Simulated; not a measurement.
# Thickness series of a NbC/AlN/NbC junction, part 3 of 3

Aim: the conductance of NbC/AlN/NbC junctions as the barrier thickens. Both electrodes are NbC rock salt(111); the barrier is AlN wurtzite(0001) (whole bilayers). In the first transport cell, after relaxation, the nearest pair of electrode and barrier is C–N at 3.19 Å, at a slant, too long for a bond, at the lower face and C–Al at 2.06 Å, along the normal, at the upper one. A gap without bonds adds to the barrier. All share a net of side 3.182 Å, which strains the lower electrode by +0.0 % and the barrier by +1.7 %, against typed lattice constants near PBE's. The first steps treat the bulk electrodes alone.

PBE DFT, plane waves, PAW files (the session's first sound run).

So far, transmission at the Fermi level (a spin, zone mean): step 4 (T(E) of the junction) 0.0182; step 5 (conductance, atomic planes in the barrier 4, gap between the electrodes 7.47 Å) 0.306; step 6 (conductance, 38 atoms) 0.0172. Also channels of the lower lead: step 4 1.33; step 6 1.27.

**10. The same cell, other settings, 38 atoms**

This step: PBE DFT, plane waves, PAW files; ballistic transmission by layer matching between semi-infinite leads; changed: hamiltonian.hubbard = {"sites": [{"species": "Nb", "l": "d", "u_eff": 40.0}]}.

System of this step: NbC/AlN/NbC. The cell holds 38 atoms: 16 C, 14 Nb, 4 N and 4 Al. Cell: a = 3.182 Å, b = 3.182 Å, c = 61.908 Å, α = 90.0°, β = 90.0°, γ = 120.0°. Regions: left electrode, 15 atoms (8 C and 7 Nb); barrier, 8 atoms (4 N and 4 Al); right electrode, 15 atoms (8 C and 7 Nb). Vacuum lies along c.

The setting was drawn as a possible misstep, on purpose. Where the input is shown as a difference, that is against the step before, not the twin.

input.yaml

```yaml
crystal:
  lattice:
    - [3.182, 0.0, 0.0]
    - [-1.591, 2.7556928348, 0.0]
    - [0.0, 0.0, 61.9079142359]
  atoms:
    - { symbol: C, position: [0.66666667, 0.33333333, 0.1130711652] }
    - { symbol: Nb, position: [0.0, 0.0, 0.1339341807] }
    - { symbol: C, position: [0.33333333, 0.66666667, 0.1547971961] }
    - { symbol: Nb, position: [0.66666667, 0.33333333, 0.1756602116] }
    - { symbol: C, position: [0.0, 0.0, 0.1965232271] }
    - { symbol: Nb, position: [0.33333333, 0.66666667, 0.2173862425] }
    - { symbol: C, position: [0.66666667, 0.33333333, 0.238249258] }
    - { symbol: Nb, position: [0.0, 0.0, 0.2591122734] }
    - { symbol: C, position: [0.33333333, 0.66666667, 0.2799752889] }
    - { symbol: Nb, position: [0.66666667, 0.33333333, 0.3008383043] }
    - { symbol: C, position: [0.0, 0.0, 0.3217013198] }
    - { symbol: Nb, position: [0.33333333, 0.66666667, 0.3425643352] }
    - { symbol: C, position: [0.66666667, 0.33333333, 0.3634273507] }
    - { symbol: Nb, position: [0.0, 0.0, 0.3842903662] }
    - { symbol: C, position: [0.33333333, 0.66666667, 0.400154481] }
    - { symbol: "N", position: [0.66666667, 0.33333333, 0.4421884833] }
    - { symbol: Al, position: [0.0, 0.0, 0.4464239356] }
    - { symbol: "N", position: [0.0, 0.0, 0.478833166] }
    - { symbol: Al, position: [0.66666667, 0.33333333, 0.4860972517] }
    - { symbol: "N", position: [0.66666667, 0.33333333, 0.5176776478] }
    - { symbol: Al, position: [0.0, 0.0, 0.5260064344] }
    - { symbol: "N", position: [0.0, 0.0, 0.5573901053] }
    - { symbol: Al, position: [0.66666667, 0.33333333, 0.5660934056] }
    - { symbol: C, position: [0.66666667, 0.33333333, 0.5994330673] }
    - { symbol: Nb, position: [0.0, 0.0, 0.6157096338] }
    - { symbol: C, position: [0.33333333, 0.66666667, 0.6365726493] }
    - { symbol: Nb, position: [0.66666667, 0.33333333, 0.6574356648] }
    - { symbol: C, position: [0.0, 0.0, 0.6782986802] }
    - { symbol: Nb, position: [0.33333333, 0.66666667, 0.6991616957] }
    - { symbol: C, position: [0.66666667, 0.33333333, 0.7200247111] }
    - { symbol: Nb, position: [0.0, 0.0, 0.7408877266] }
    - { symbol: C, position: [0.33333333, 0.66666667, 0.761750742] }
    - { symbol: Nb, position: [0.66666667, 0.33333333, 0.7826137575] }
    - { symbol: C, position: [0.0, 0.0, 0.8034767729] }
    - { symbol: Nb, position: [0.33333333, 0.66666667, 0.8243397884] }
    - { symbol: C, position: [0.66666667, 0.33333333, 0.8452028039] }
    - { symbol: Nb, position: [0.0, 0.0, 0.8660658193] }
    - { symbol: C, position: [0.33333333, 0.66666667, 0.8869288348] }
kpoints:
  mp_grid: { grid: [12, 12, 1] }
scf:
  occupations: { method: fermi_dirac, width: 0.1 }
  max_iter: 150
hamiltonian:
  xc: pbe
  hubbard: { sites: [{ species: Nb, l: d, u_eff: 40.0 }] }
output:
  transmission:
    kmesh: [12, 12]
    e_range: [-2, 3]
    de: 0.1
    leads: [[6, 8], [30, 32]]
  dos: { projected: true, e_range: [-6, 5], de: 0.05 }
  write_potential: true
  write_density: true
  volumetric_format: npy
```

Command:

```sh
$ dft run input.yaml --threads 4 --pin off --max-ram 10240MiB --backend cpu --events-out ev --progress --plain --runs-dir out
```

The job ended after 10 min (4 threads of Arm Neoverse V1, shared host; peak memory 3.7 GiB).

Residual by cycle:

cycle, log10 residual and a bar from the least value:
```
        1        3.0 ############
        3        4.1 #####################
        4        3.9 ###################
        6        5.3 ##############################
        7        4.8 ##########################
        9        4.2 #####################
       10        3.7 ##################
       12        2.5 ########
       13        3.4 ###############
       15        2.4 #######
       16        2.8 ###########
       18        1.5
```

The run was cut off at its time limit.

After 18 cycles the residual stands at 30.

The fault put into the input: an enormous or negative U (hamiltonian.hubbard).

**11. The same cell, other settings, 34 atoms**

This step: PBE DFT, plane waves, PAW files; ballistic transmission by layer matching between semi-infinite leads; changed: output.transmission.leads = null.

System of this step: NbC/AlN/NbC. The cell holds 34 atoms: 16 C, 14 Nb, 2 N and 2 Al. Cell: a = 3.182 Å, b = 3.182 Å, c = 57.045 Å, α = 90.0°, β = 90.0°, γ = 120.0°. Regions: left electrode, 15 atoms (8 C and 7 Nb); barrier, 4 atoms (2 N and 2 Al); right electrode, 15 atoms (8 C and 7 Nb). Vacuum lies along c.

This run repeats an earlier one, its twin (the conductance run, 4 atomic planes between the electrodes), with one setting changed (output.transmission.leads; files written aside). It is meant to test whether the program finds a usable lead, or takes the one named. Where the input is shown as a difference, that is against the step before, not the twin.

input.yaml

```yaml
crystal:
  lattice:
    - [3.182, 0.0, 0.0]
    - [-1.591, 2.7556928348, 0.0]
    - [0.0, 0.0, 57.0446179697]
  atoms:
    - { symbol: C, position: [0.66666667, 0.33333333, 0.1227109629] }
    - { symbol: Nb, position: [0.0, 0.0, 0.1453526392] }
    - { symbol: C, position: [0.33333333, 0.66666667, 0.1679943154] }
    - { symbol: Nb, position: [0.66666667, 0.33333333, 0.1906359916] }
    - { symbol: C, position: [0.0, 0.0, 0.2132776679] }
    - { symbol: Nb, position: [0.33333333, 0.66666667, 0.2359193441] }
    - { symbol: C, position: [0.66666667, 0.33333333, 0.2585610204] }
    - { symbol: Nb, position: [0.0, 0.0, 0.2812026966] }
    - { symbol: C, position: [0.33333333, 0.66666667, 0.3038443729] }
    - { symbol: Nb, position: [0.66666667, 0.33333333, 0.3264860491] }
    - { symbol: C, position: [0.0, 0.0, 0.3491277254] }
    - { symbol: Nb, position: [0.33333333, 0.66666667, 0.3717694016] }
    - { symbol: C, position: [0.66666667, 0.33333333, 0.3944110778] }
    - { symbol: Nb, position: [0.0, 0.0, 0.4170527541] }
    - { symbol: C, position: [0.33333333, 0.66666667, 0.4342693522] }
    - { symbol: "N", position: [0.66666667, 0.33333333, 0.4798869319] }
    - { symbol: Al, position: [0.0, 0.0, 0.4844834746] }
    - { symbol: "N", position: [0.0, 0.0, 0.5196557296] }
    - { symbol: Al, position: [0.66666667, 0.33333333, 0.5291010233] }
    - { symbol: C, position: [0.66666667, 0.33333333, 0.5652830329] }
    - { symbol: Nb, position: [0.0, 0.0, 0.5829472459] }
    - { symbol: C, position: [0.33333333, 0.66666667, 0.6055889222] }
    - { symbol: Nb, position: [0.66666667, 0.33333333, 0.6282305984] }
    - { symbol: C, position: [0.0, 0.0, 0.6508722746] }
    - { symbol: Nb, position: [0.33333333, 0.66666667, 0.6735139509] }
    - { symbol: C, position: [0.66666667, 0.33333333, 0.6961556271] }
    - { symbol: Nb, position: [0.0, 0.0, 0.7187973034] }
    - { symbol: C, position: [0.33333333, 0.66666667, 0.7414389796] }
    - { symbol: Nb, position: [0.66666667, 0.33333333, 0.7640806559] }
    - { symbol: C, position: [0.0, 0.0, 0.7867223321] }
    - { symbol: Nb, position: [0.33333333, 0.66666667, 0.8093640084] }
    - { symbol: C, position: [0.66666667, 0.33333333, 0.8320056846] }
    - { symbol: Nb, position: [0.0, 0.0, 0.8546473608] }
    - { symbol: C, position: [0.33333333, 0.66666667, 0.8772890371] }
kpoints:
  mp_grid: { grid: [12, 12, 1] }
scf:
  occupations: { method: fermi_dirac, width: 0.1 }
  max_iter: 150
hamiltonian:
  xc: pbe
output:
  transmission: { kmesh: [30, 30], e_range: [-0.26, 0.27], de: 0.0375 }
```

The job ended after 8.1 min (4 threads; peak memory 2.5 GiB).

This number moved little. The conductance is 2.7e14 S/m² against 2.7e14 S/m² in the twin: no change within 1 %, at 2.5 times the CPU time.

Side by side:

```
                                        quantity  this run  sound run  difference
                     junction conductance (S/m²)  2.749e14   2.750e14     -2.0e10
resistance-area product beyond the leads (Ω um²)  0.002743  0.0027423      7.0e-7
```

**12. Outcome**

```json
{
 "1/G at 7.47 Å gap": "0.00364 Ω um²",
 "1/G at 17.2 Å gap": "0.473 Ω um²",
 "decay constant β": "0.5 Å⁻¹"
}
```

What this shows: A fit of ln G against d gives β = 0.5 Å⁻¹, and step by step the slopes are 0.57 and 0.43 Å⁻¹. They differ by more than a fifth, so the fit is an average; how much of this is a real bend and how much error of the runs wasn't traced. At the Fermi level the layers of the barrier in the wide-window run (8 planes) hold from 0.014 to 1.1 states an eV and atom. The program's largest error estimate on these conductances is 144 %, from the leads' potential steps, in the run that gave 2.1e12 S/m², so that value may be off by a large factor, and what is derived from it shares the doubt. In 3 of these 3 runs a lead's potential steps by more than 25 meV, which the program flags as too much. No spin-orbit coupling, phonons, disorder or image charges enter; the interfaces are ordered, one cell wide and lattice-matched by strain. Semilocal gaps are too small, which can bring a band edge of the barrier nearer to the Fermi level than it is.

[Logs are printed without paths, hosts, clocks, repeated set-up lines and the standing remarks that a program may print on its own settings, such as how far it seeks lower states.]

[Hosts, paths, dates, database ids (printed as entryN), source tags and the programs' standing remarks are cut or masked in the printed files.]
